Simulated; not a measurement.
# Rb3Sb (model cell, started as anti-ReO3 type): following an unstable mode

Which phase does Rb3Sb (model cell, started as anti-ReO3 type) fall into along its unstable mode, and how much energy does it gain?

Calculated with an electronic-structure code; DFT PBEsol, scalar-relativistic, plane waves, PAW; PAW set soft_1.

The structure was built from a prototype and need not be the compound's stable phase.

**1. The starting structure**

The structure is cubic, space group Pm-3m (No. 221). Conventional cell: a = 7.110 Å, b = 7.110 Å, c = 7.110 Å, α = 90.00°, β = 90.00°, γ = 90.00°. Nearest to Sb lie 6 Rb at 3.55 Å. Nearest to Rb lie 2 Sb at 3.55 Å. Farther neighbours are not listed.

**2. Phonons on a q mesh**

The cell comes from relaxations at this level that are not shown. Stability and thermal properties need the whole zone. Linear response on a 2×2×2 q mesh gives force constants as far as a supercell of that size would.

input.yaml

```yaml
crystal:
  lattice:
    - [7.1098510963, 0.0, 0.0]
    - [0.0, 7.1098510963, 0.0]
    - [0.0, 0.0, 7.1098510963]
  atoms:
    - { symbol: Sb, position: [0.0, 0.0, 0.0] }
    - { symbol: Rb, position: [0.5, 0.0, 0.0] }
    - { symbol: Rb, position: [0.0, 0.5, 0.0] }
    - { symbol: Rb, position: [0.0, 0.0, 0.5] }
kpoints:
  mp_grid: { grid: [6, 6, 6] }
hamiltonian:
  xc: pbesol
  pseudopotentials: { kind: paw, paw: { folder: soft_1 }, xc_functional: pbe }
scf:
  occupations: { method: methfessel_paxton, width: 0.2 }
output:
  eigenvalues: true
phonons:
  method: dfpt
  qmesh: [2, 2, 2]
  temperatures: { t_max: 1000, t_step: 50 }
  qpath:
    path:
      - [[0.0, 0.0, 0.0], [0.0, 0.5, 0.0], [0.5, 0.5, 0.0], [0.0, 0.0, 0.0], [0.5, 0.5, 0.5], [0.0, 0.5, 0.0]]
      - [[0.5, 0.5, 0.5], [0.5, 0.5, 0.0]]
    npoints: 10
```

On the command line:

```console
$ dft run input.yaml --threads 4 --pin off --max-ram 10240MiB --backend cpu --events-out ev --progress --plain --runs-dir out
```

Numbers of over 12 decimals in the logs are rounded to 6 here.

The program printed:

```text
Engine: dft, aarch64-unknown-linux-gnu
Pseudopotentials: kind: paw
Pseudopotential: Sb, paw, valence charge 15, recommended cutoff 420 eV (normal), soft_1/Sb.paw
Pseudopotential: Rb, paw, valence charge 9, recommended cutoff 420 eV (normal), soft_1/Rb.paw
Functional definition: PBEsol
  exchange = pbesol_x
  correlation = pbesol_c
Crystal: 4 atoms, lattice volume = 359.403 Å³
Basis set: ecut = 420 eV, 7075 PW (Γ), exchange–correlation on 96×96×96 points (8 copies of the dense FFT grid, shifted against one another)
Bands: 26, of which v1, the nominal top of the filled ones, is band 21 counted from 1 (20 counted from 0)
Symmetry: 48 space group operations
k-points: 20 of 216
Non-local potential: Sb, projectors of the file, l = 0: 2, l = 1: 2, l = 2: 2, l = 3: 1
Non-local potential: Rb, projectors of the file, l = 0: 3, l = 1: 2, l = 2: 2
PAW form: soft (Blöchl's): semilocal exchange-correlation on the pseudo side does not see the compensation charge
PAW frozen core: Sb, regenerated for the run's functional, and the local potential with it (the file was generated under x = pbe(κ = 0.804, μ = 0.219515), c = pbe(β = 0.066725))
PAW frozen core: Rb, regenerated for the run's functional, and the local potential with it (the file was generated under x = pbe(κ = 0.804, μ = 0.219515), c = pbe(β = 0.066725))
PAW one-centre angular grid: Sb, 590 points (default); XC on 64 Gauss nodes
PAW one-centre angular grid: Rb, 110 points (default); XC on 64 Gauss nodes
Initial density: superposition of atomic densities (chi_scale 0.1, normalization cell, long waves kept (reshape's long-wave potential 0.02 eV rms))
Initial wavefunctions: pseudopotential atomic-orbital guess
Functional: x = pbesol(κ = 0.804, μ = 0.123457), c = pbesol(β = 0.046)
SCF iter   1: F=—  HF=-16060.954508 eV  |F-HF|=—  |Δ(HF+E_count)|=         —  Δρ=1.90e-2  dr2=2.38e0  ethr=3.10e-3  ⟨swp⟩=7.2  Hψ=2703  notcnv=0
preconditioner: auto → Resta (q_TF=auto, 1.908 Å⁻¹)  ε∞=4.5  [insulator: Δε(μ)=0.224 eV  Ē_g=2.574 eV  σ=0.200 eV  W_gap=0.80  n_scr=32 (ndim 8)  ℏωp=4.8 eV  f_vac=0.192  D(μ)=1.25/eV (n_scr^D=0)  ε∞_Penn≈4.5]
SCF iter   2: F=—  HF=-16060.207413 eV  |F-HF|=—  |Δ(HF+E_count)|=   7.47e-1  S|Δr|=    0.00e0  Δρ=8.30e-3  dr2=8.39e-1  ethr=3.10e-3  ⟨swp⟩=2.8  Hψ=1159  notcnv=0  defer=8
SCF iter   3: F=—  HF=-16059.982300 eV  |F-HF|=—  |Δ(HF+E_count)|=   2.25e-1  S|Δr|=    0.00e0  Δρ=3.10e-3  dr2=1.38e-1  ethr=2.00e-3  ⟨swp⟩=1.6  Hψ=532  notcnv=0  defer=8
SCF iter   4: F=—  HF=-16059.958514 eV  |F-HF|=—  |Δ(HF+E_count)|=   2.38e-2  S|Δr|=    0.00e0  Δρ=9.41e-4  dr2=1.83e-2  ethr=3.29e-4  ⟨swp⟩=2.5  Hψ=739  notcnv=0  defer=8
SCF iter   5: F=—  HF=-16059.964122 eV  |F-HF|=—  |Δ(HF+E_count)|=   5.61e-3  S|Δr|=    0.00e0  Δρ=3.78e-4  dr2=1.83e-3  ethr=4.35e-5  ⟨swp⟩=2.0  Hψ=573  notcnv=0  defer=8
SCF iter   6: F=—  HF=-16059.966698 eV  |F-HF|=—  |Δ(HF+E_count)|=   2.58e-3  S|Δr|=    0.00e0  Δρ=1.30e-4  dr2=2.85e-4  ethr=4.35e-6  ⟨swp⟩=3.0  Hψ=892  notcnv=0  defer=8
SCF iter   7: F=—  HF=-16059.967191 eV  |F-HF|=—  |Δ(HF+E_count)|=   4.93e-4  S|Δr|=    0.00e0  Δρ=5.07e-5  dr2=3.23e-5  ethr=6.79e-7  ⟨swp⟩=3.2  Hψ=912  notcnv=0  defer=8
SCF iter   8: F=—  HF=-16059.967328 eV  |F-HF|=—  |Δ(HF+E_count)|=   1.37e-4  S|Δr|=    0.00e0  Δρ=1.87e-5  dr2=6.20e-6  ethr=7.68e-8  ⟨swp⟩=2.7  Hψ=808  notcnv=0  defer=8
SCF iter   9: F=—  HF=-16059.967344 eV  |F-HF|=—  |Δ(HF+E_count)|=   1.60e-5  S|Δr|=    0.00e0  Δρ=4.20e-6  dr2=1.37e-7  ethr=1.48e-8  ⟨swp⟩=3.2  Hψ=781  notcnv=0  defer=8
SCF iter  10: F=—  HF=-16059.967498 eV  |F-HF|=—  |Δ(HF+E_count)|=   1.54e-4  S|Δr|=    0.00e0  Δρ=1.42e-6  dr2=2.87e-8  ethr=3.26e-10  ⟨swp⟩=3.1  Hψ=892  notcnv=0  defer=9
[...]
SCF 1 converged in 13 iterations: F = -16059.967498 eV  dr2 = 3.75e-12
  greatest PAW one-centre occupation: 0.995 electrons in one spin orbital (limit 2), on the Sb atom at site 0 (counted from 0), in its partial waves of l = 2
Initial density: read from a saved state, or passed on in memory by an earlier SCF of this step, an earlier step, the calling program or the single point that the run made first
[...]
eigensolver tolerance schedule: the retry pair's looser diagonalisation over-reported the residual by 32285.58 of it (diagonalisation noise at an unbounded share of the residual, at the tolerance the schedule requests for it); recorded, not acted on — ethr = c·dr2/N_el stays at c = 1.0e-1
preconditioner: auto → LDOS  [metal: Δε(μ)=0.117 eV  Ē_g=10.927 eV  σ=0.200 eV  W_gap=0.45  n_scr=32 (ndim 8)  ℏωp=10.0 eV  f_vac=0.410  D(μ)=1.63/eV (n_scr^D=6)  β→1.0]
[...]
SCF iter   9: F=—  HF=-16059.967498 eV  |F-HF|=—  |Δ(HF+E_count)|=  1.64e-11  S|Δr|=    0.00e0  Δρ=1.77e-7  dr2=4.75e-11  ethr=1.00e-12  ⟨swp⟩=1.0  Hψ=520  notcnv=0
SCF iter  10: F=-16059.967498 eV  HF=-16059.967498 eV  |F-HF|=7.28e-12  |Δ(HF+E_count)|=  2.91e-11  S|Δr|=    0.00e0  Δρ=2.58e-8  dr2=2.76e-12  ethr=1.00e-12  ⟨swp⟩=2.0  Hψ=1518  notcnv=0
SCF 2 converged in 10 iterations: F = -16059.967498 eV  dr2 = 2.76e-12
k-points: 40 of 216 (irreducible under 8 space group operations, time reversal used)
iter 1 solved again at ethr=3.22e-7 eV; its pass at ethr=3.10e-3 eV (dr2=1.35e-4 eV) is discarded
SCF iter   1: F=—  HF=-16059.971773 eV  |F-HF|=—  |Δ(HF+E_count)|=         —  Δρ=7.56e-5  dr2=1.58e-4  ethr=3.22e-7  ⟨swp⟩=4.3  Hψ=7318  notcnv=0  defer=113
preconditioner: auto → Resta (q_TF=auto, 1.908 Å⁻¹)  ε∞=1.8  [insulator: Δε(μ)=0.000 eV  Ē_g=10.933 eV  n_scr=32 (ndim 8)  ℏωp=10.0 eV  f_vac=0.410  ε∞_Penn≈1.8]
SCF iter   2: F=—  HF=-16059.971751 eV  |F-HF|=—  |Δ(HF+E_count)|=   2.14e-5  Δρ=3.68e-5  dr2=1.47e-5  ethr=3.22e-7  ⟨swp⟩=2.0  Hψ=1161  notcnv=0  defer=97
SCF iter   3: F=—  HF=-16059.971756 eV  |F-HF|=—  |Δ(HF+E_count)|=   4.39e-6  Δρ=1.46e-5  dr2=4.20e-6  ethr=3.50e-8  ⟨swp⟩=2.0  Hψ=1161  notcnv=0  defer=90
SCF iter   4: F=—  HF=-16059.971909 eV  |F-HF|=—  |Δ(HF+E_count)|=   1.53e-4  Δρ=6.86e-6  dr2=6.07e-7  ethr=9.99e-9  ⟨swp⟩=2.0  Hψ=1121  notcnv=0  defer=76
SCF iter   5: F=—  HF=-16059.971910 eV  |F-HF|=—  |Δ(HF+E_count)|=   5.37e-7  Δρ=1.63e-6  dr2=3.75e-8  ethr=1.44e-9  ⟨swp⟩=2.0  Hψ=1721  notcnv=0  defer=76
SCF iter   6: F=—  HF=-16059.971910 eV  |F-HF|=—  |Δ(HF+E_count)|=   1.06e-7  Δρ=2.63e-7  dr2=1.20e-9  ethr=8.93e-11  ⟨swp⟩=3.5  Hψ=1630  notcnv=0  defer=76
SCF iter   7: F=-16059.971910 eV  HF=-16059.971910 eV  |F-HF|=2.87e-10  |Δ(HF+E_count)|=   5.29e-9  Δρ=7.61e-8  dr2=5.70e-11  ethr=1.00e-12  ⟨swp⟩=10.3  Hψ=5892  notcnv=0
WARN: a fill by count may have filled part of one level: at k-index 0 the highest filled band, 1.399775 eV, and the lowest empty band, 1.399775 eV, stand 7.105e-15 eV apart, within the solve's uncertainty, 1.000e-5 eV. If they are one level, whatever splits it, however little, can move the result. A smearing (`scf.occupations.method` with a `width`) well over the split that the run's distortions make, where the deck  [...]
SCF 3 converged in 7 iterations: F = -16059.971910 eV  dr2 = 5.70e-11
NSCF: frozen V_eff on 40 k-points
NSCF: frozen V_eff on 31 k-points
phonons: the run's symmetry doesn't show that the Born effective charges vanish, and it interpolates frequencies without the dipole-dipole term. In a polar insulator or semiconductor they then lack LO-TO splitting, and the branches near Gamma, sound speeds, density of states, thermodynamics and thermal conductivity can be off. Where the input admits it, phonons.dielectric: true or phonons.non_analytic_term supplies t [...]
NSCF: frozen V_eff on 20 k-points
WARN: eigensolver did not converge in 4 slots of this pass, the one above among them; of largest residual over every band (k=6): 1 band(s) unlocked (lowest unlocked band 25, counted from 0; max residual 6.31e-4 eV among the unlocked bands, 6.31e-4 eV over every band); of lowest unlocked band (k=6): band 25
NSCF: frozen V_eff on 64 k-points
DFPT response loops at q = (0, 0, 0) (fractional): preconditioner auto → none (partly filled bands, converged f_vac=0.410); β = 0.50; Broyden in place of MSR1
NSCF: frozen V_eff on 128 k-points
DFPT response loops at q = (0, 0, -0.5) (fractional): mixed as the last ones told, above
NSCF: frozen V_eff on 128 k-points
DFPT response loops at q = (0, -0.5, -0.5) (fractional): mixed as the last ones told, above
NSCF: frozen V_eff on 128 k-points
DFPT response loops at q = (-0.5, -0.5, -0.5) (fractional): mixed as the last ones told, above
SCF converged after 13 iterations
Stability not checked: this state was not tested for a lower state beside it, because cold or Methfessel-Paxton smearing, or corrected tetrahedra, fill the levels in a way that the test cannot read (fill_not_monotonic; see scf.lower_state_search)
Free energy (F): -16059.967498 eV
Harris-Foulkes:  -16059.967498 eV  (|F-HF|=9.09e-12)
Internal energy: -16059.974548 eV  (E = F + TS)
E sigma→0 (E₀):  -16059.969261 eV
Entropy (-TS):   0.007050 eV (1.762 meV/atom)
Fermi energy:    1.483200 eV
Step filling:    the computed levels leave a gap of 0.0000 eV = 0.0 smearing widths at the electron count; against every level under it full and every level over it empty, smearing changes F+E_penalty+E_count by +4.432 meV and its σ→0 estimate by +2.669 meV
--- Per-component energies (eV) ---
  E_band       = -613.453604
  E_kinetic    = 704.458092
  E_local      = -5402.369660  (includes V_loc(G=0)·N_el)
  E_nonlocal   = 960.413117
  E_hartree    = 2041.163695
  E_xc         = -463.883355
  E_vxc        = -473.153433  (∫ρ·V_xc dr)
  E_paw        = -12190.424302  (= ΣΔE_a)
  E_vpaw       = -485.129074  (= ΣTr[D̂ρ^β])
  E_aug_tail   = 0.000078  (compensation charges beyond the density's cutoff)
  E_ewald      = -1710.035081
  E_core_change = 0.702869  (= ΣΔE_core)
  E_smearing   = 0.007050  (= −TS)
  E_closure    = -0.000000  (closes the sum)
  Σ components = -16059.967498   (vs F -16059.967498, Δ=0.00e0)
--- Band table (eV; the first three rows and the last of 20) ---
  k-point 0: bands = [... 17 lower, -6.0619, 1.1775, 1.3916, 1.3916, 1.3916, 3.3530, 3.3530, 4.1972, ... 1 higher]
  k-point 1: bands = [... 17 lower, -6.0305, 0.9612, 1.3777, 1.3777, 1.5084, 3.2831, 3.4639, 4.0905, ... 1 higher]
  k-point 2: bands = [... 17 lower, -5.9663, 0.6210, 1.3506, 1.3506, 1.7873, 2.8637, 3.7766, 3.9588, ... 1 higher]
  k-point 19: bands = [... 17 lower, -5.6829, 0.5072, 0.5072, 0.5072, 2.9394, 3.1918, 3.1918, 3.1918, ... 1 higher]
--- Phonons (Γ-DFPT): 3 representative perturbations + reference (Σ response iterations 10) ---
  ASR residual: 4.597e-5 → 0.000e0 eV/Å²; symmetrization residual: 2.131e-5 eV/Å²
  ASR residual per site (eV/Å²): 4.60e-5 2.79e-5 2.79e-5 2.79e-5
  Γ frequencies (cm⁻¹): 0.00 0.00 0.00 22.35 22.35 22.35 39.39 39.39 39.39 104.11 104.11 104.11
--- Phonons (arbitrary-q DFPT): 4 irreducible q on the 2×2×2 mesh ---
  q = [0.0000, 0.0000, 0.0000] (star 1, of the zone-centre solve; hermiticity 1.91e-5, symmetrization 3.85e-11): 0.00 0.00 0.00 22.35 22.35 22.35 39.39 39.39 39.39 104.11 104.11 104.11
  q = [0.0000, 0.0000, -0.5000] (star 3, 7 solved perturbations in 400 linear systems a pass and spin channel, the states on 64 of 216 k-point pairs; hermiticity 1.15e-5, symmetrization 2.08e-7): 10.96 10.96 26.00 26.49 26.49 29.67 33.84 33.84 75.82 85.52 104.14 104.14
  q = [0.0000, -0.5000, -0.5000] (star 3, 7 solved perturbations in 400 linear systems a pass and spin channel, the states on 64 of 216 k-point pairs; hermiticity 1.54e-5, symmetrization 3.33e-7): -11.61 23.31 26.04 26.04 28.20 28.20 43.35 75.04 75.04 81.51 89.17 104.17
  q = [-0.5000, -0.5000, -0.5000] (star 1, 3 solved perturbations in 144 linear systems a pass and spin channel, the states on 64 of 216 k-point pairs; hermiticity 1.03e-6, symmetrization 4.22e-7): -12.04 -12.04 -12.04 43.75 43.75 43.75 74.37 74.37 74.37 81.43 81.43 93.33
  sum rule: each row above includes the acoustic sum rule's correction from the zone centre's row sums; it moved no ω² by more than (0.32 cm⁻¹)²
  mesh force constants: q→R imaginary residual 1.83e-40; ASR residual 4.597e-5 → 0.000e0 eV/Å²; symmetrization residual 1.332e-15 eV/Å²
  interpolated dispersion: 62 rows × 12 modes
  density of states and harmonic sums: on the 10×10×10 q-mesh, interpolated from the force constants of a 2×2×2 supercell (no non-analytic term)
  largest difference from the sums on the solved wave vectors: F 3.13e-1 eV, S 3.85e-4 and C_V 7.25e-5 eV/K
  zero-point energy: 0.036311 eV/cell   skipped modes (ω ≤ 0): 28, of them read as no rigid motion or as one in doubt: 25 (2.820e-1 modes/cell left out, lowest -12.04 cm⁻¹)   left out of the sums: 2.38e-2 of the cell's modes: C_V's classical limit lies that fraction below 3 k_B per atom; for a crystal, a wire or a layer, F and S can be off by more, and a phonons.interpolated_qmesh denser along its periods is the remedy for the sampling
```

The job ended after 5.2 min (4 threads of Arm Neoverse V1, shared host; peak memory 1.9 GiB; 20 min of CPU time).

Numbers from this step:

- volume per atom: 89.85 Å³
- gap on the k-mesh: 0 eV
- sum-rule residual before enforcement: 4.60e-5 eV/Å²
- lowest frequency on the path: -12.04 cm⁻¹
- point group: m-3m
- highest frequency on the path or at a solved wavevector: 104.2 cm⁻¹
- highest optical mode at the zone centre (no LO-TO term): 104.1 cm⁻¹
- lowest optical zone-centre mode: 22.35 cm⁻¹
- lowest mode on the q mesh (acoustic modes at Γ apart): -12.04 cm⁻¹

Frequencies (cm⁻¹) solved at each irreducible wavevector; negative means imaginary. Frequencies by wavevector, by row:

| q in reciprocal lattice units | star | mode 1 | mode 2 | mode 3 | mode 4 | mode 10 | mode 11 | mode 12 |
| --- | --- | --- | --- | --- | --- | --- | --- | --- |
| 0 0 0 | 1 | 0 | 0 | 0 | 22.4 | 104.1 | 104.1 | 104.1 |
| 0 0 -0.5 | 3 | 11 | 11 | 26 | 26.5 | 85.5 | 104.1 | 104.1 |
| 0 -0.5 -0.5 | 3 | -11.6 | 23.3 | 26 | 26 | 81.5 | 89.2 | 104.2 |
| -0.5 -0.5 -0.5 | 1 | -12 | -12 | -12 | 43.8 | 81.4 | 81.4 | 93.3 |

Interpolated from a 2×2×2 q mesh. The phonon branches at the labelled points (cm⁻¹):

| point | branch 1 | branch 2 | branch 3 | branch 4 | branch 9 | branch 10 | branch 11 | branch 12 |
| --- | --- | --- | --- | --- | --- | --- | --- | --- |
| Γ | 0 | 0 | 0 | 22 | 39 | 104 | 104 | 104 |
| halfway | 8 | 8 | 24 | 24 | 53 | 99 | 104 | 104 |
| X | 11 | 11 | 26 | 26 | 76 | 86 | 104 | 104 |
| halfway | 10 | 16 | 25 | 26 | 75 | 85 | 99 | 104 |
| M | -12 | 23 | 26 | 26 | 75 | 82 | 89 | 104 |
| halfway | 12 | 14 | 24 | 25 | 53 | 98 | 100 | 104 |
| Γ | 0 | 0 | 0 | 22 | 39 | 104 | 104 | 104 |
| halfway | 13 | 15 | 15 | 34 | 53 | 98 | 98 | 101 |
| R | -12 | -12 | -12 | 44 | 74 | 81 | 81 | 93 |
| halfway | 8 | 11 | 14 | 35 | 75 | 85 | 98 | 100 |
| X | 11 | 11 | 26 | 26 | 76 | 86 | 104 | 104 |
| jump to R | -12 | -12 | -12 | 44 | 74 | 81 | 81 | 93 |
| halfway | -12 | 9 | 9 | 39 | 75 | 82 | 89 | 100 |
| M | -12 | 23 | 26 | 26 | 75 | 82 | 89 | 104 |

Symmetry leaves 4 wavevectors to solve. The lowest mode among them, the acoustic zeros apart, lies at q = (-0.5, -0.5, -0.5) and is imaginary, 12.0i cm⁻¹, so the energy falls along it.

**3. The mode frozen in, largest atomic shift 0 Å**

The mode followed lies at q = (0, -0.5, -0.5) with frequency 11.6i cm⁻¹, one of the unstable modes though not the softest. At small amplitude the distorted cell has space group no. 127 by a symmetry search on the positions. The undistorted cell that holds it gives the zero of energy on the same k mesh.

System of this step: Rb3Sb (model cell, started as anti-ReO3 type). It takes space group Pm-3m (No. 221, cubic). The conventional cell has a = 7.110 Å, b = 7.110 Å, c = 7.110 Å, α = 90.00°, β = 90.00°, γ = 90.00°. Sb has 6 Rb at 3.55 Å nearest. Nearest to Rb lie 2 Sb at 3.55 Å. Nearest to Rb lie 2 Sb at 3.55 Å. Farther neighbours are not listed.

input.yaml, the sections that differ from step 2:

```yaml
crystal:
  lattice:
    - [-7.1098510963, 0.0, 0.0]
    - [0.0, -7.1098510963, -7.1098510963]
    - [0.0, -7.1098510963, 7.1098510963]
  atoms:
    - { symbol: Sb, position: [0.0, 0.5, 0.5] }
    - { symbol: Sb, position: [0.0, 0.0, 0.0] }
    - { symbol: Rb, position: [0.5, 0.5, 0.5] }
    - { symbol: Rb, position: [0.5, 0.0, 0.0] }
    - { symbol: Rb, position: [0.0, 0.25, 0.25] }
    - { symbol: Rb, position: [0.0, 0.75, 0.75] }
    - { symbol: Rb, position: [0.0, 0.25, 0.75] }
    - { symbol: Rb, position: [0.0, 0.75, 0.25] }
kpoints:
  mp_grid: { grid: [6, 4, 4] }
output:
  forces: true
  stress: true
  eigenvalues: true
# hamiltonian, scf: as in step 2
# phonons: removed
```

The program printed:

```text
[...]
Crystal: 8 atoms, lattice volume = 718.806 Å³
Basis set: ecut = 420 eV, 14075 PW (Γ), exchange–correlation on 96×144×144 points (8 copies of the dense FFT grid, shifted against one another)
Bands: 51, of which v1, the nominal top of the filled ones, is band 42 counted from 1 (41 counted from 0)
Symmetry: 32 space group operations
[...]
k-points: 24 of 96
[...]
k-point 0: bands = [... 38 lower, 1.1787, 1.2768, 1.3909, 1.3930, 1.3930, 2.5042, 3.1611, 3.1611, ... 5 higher]
  k-point 1: bands = [... 38 lower, 1.0028, 1.2264, 1.2937, 1.3745, 1.5962, 2.3803, 2.9162, 3.2028, ... 5 higher]
  k-point 2: bands = [... 38 lower, 0.8916, 0.8916, 1.3344, 1.3344, 1.9583, 1.9583, 3.1683, 3.1683, ... 5 higher]
  k-point 23: bands = [... 38 lower, 0.5102, 0.5102, 1.2788, 1.2788, 2.5042, 2.5042, 3.1602, 3.1602, ... 5 higher]
[key lines of the parts left out:]
SCF converged after 8 iterations
Free energy (F): -32119.936010 eV
Fermi energy:    1.473395 eV
P = ⅓ Tr σ = -0.0060 GPa (-0.060 kbar)
```

Elapsed: 17 s, on 4 threads; peak memory 1.4 GiB; 67 s of CPU time.

Numbers from this step:

* pressure: -0.006006 GPa
* energy from the undistorted cell: 0 meV/atom

The run ends at a pressure of -0.01 GPa.

**4. The mode frozen in, largest atomic shift 0.45 Å**

The atoms are moved along the unstable eigenvector, the largest shift by 0.45 Å, with the cell fixed.

input.yaml, the sections that differ from step 3:

```yaml
crystal:
  lattice:
    - [-7.1098510963, 0.0, 0.0]
    - [0.0, -7.1098510963, -7.1098510963]
    - [0.0, -7.1098510963, 7.1098510963]
  atoms:
    - { symbol: Sb, position: [0.0, 0.5, 0.5] }
    - { symbol: Sb, position: [0.0, 0.0, 0.0] }
    - { symbol: Rb, position: [0.5, 0.5, 0.5] }
    - { symbol: Rb, position: [0.5, 0.0, 0.0] }
    - { symbol: Rb, position: [0.0, 0.2183537676, 0.2816462324] }
    - { symbol: Rb, position: [0.0, 0.7816462324, 0.7183537676] }
    - { symbol: Rb, position: [0.0, 0.2816462324, 0.7816462324] }
    - { symbol: Rb, position: [0.0, 0.7183537676, 0.2183537676] }
# kpoints, hamiltonian, scf, output: as in step 3
```

The program printed:

```text
[...]
Crystal: 8 atoms, lattice volume = 718.806 Å³
Basis set: ecut = 420 eV, 14075 PW (Γ), exchange–correlation on 96×144×144 points (8 copies of the dense FFT grid, shifted against one another)
Bands: 51, of which v1, the nominal top of the filled ones, is band 42 counted from 1 (41 counted from 0)
Symmetry: 16 space group operations
[...]
k-points: 24 of 96
[...]
k-point 0: bands = [... 38 lower, 1.1606, 1.2907, 1.3539, 1.3539, 1.3873, 2.4432, 3.1811, 3.1811, ... 5 higher]
  k-point 1: bands = [... 38 lower, 0.9810, 1.1979, 1.3050, 1.3734, 1.5790, 2.3663, 2.8979, 3.2055, ... 5 higher]
  k-point 2: bands = [... 38 lower, 0.8940, 0.8940, 1.3394, 1.3394, 1.9586, 1.9586, 3.1447, 3.1447, ... 5 higher]
  k-point 23: bands = [... 38 lower, 0.5132, 0.5132, 1.2634, 1.2634, 2.4866, 2.4866, 3.1438, 3.1438, ... 5 higher]
[key lines of the parts left out:]
SCF converged after 8 iterations
Free energy (F): -32119.945899 eV
Fermi energy:    1.458355 eV
P = ⅓ Tr σ = -0.1074 GPa (-1.074 kbar)
```

Elapsed: 15 s, on 4 threads; peak memory 1.5 GiB; 60 s of CPU time.

Numbers from this step:

```
pressure                         : -0.1074 GPa
energy from the undistorted cell : -1.259 meV/atom
```

The energy, extrapolated to zero smearing, is -1.26 meV/atom against the undistorted cell.

The run ends at a pressure of -0.11 GPa, with forces up to 0.0030 eV/Å.

(Continued in part 2 of 2.)

[Logs are printed without paths, hosts, clocks, repeated set-up lines and the standing remarks that a program may print on its own settings, such as how far it seeks lower states.]

[Hosts, paths, dates, database ids (printed as entryN), source tags and the programs' standing remarks are cut or masked in the printed files.]
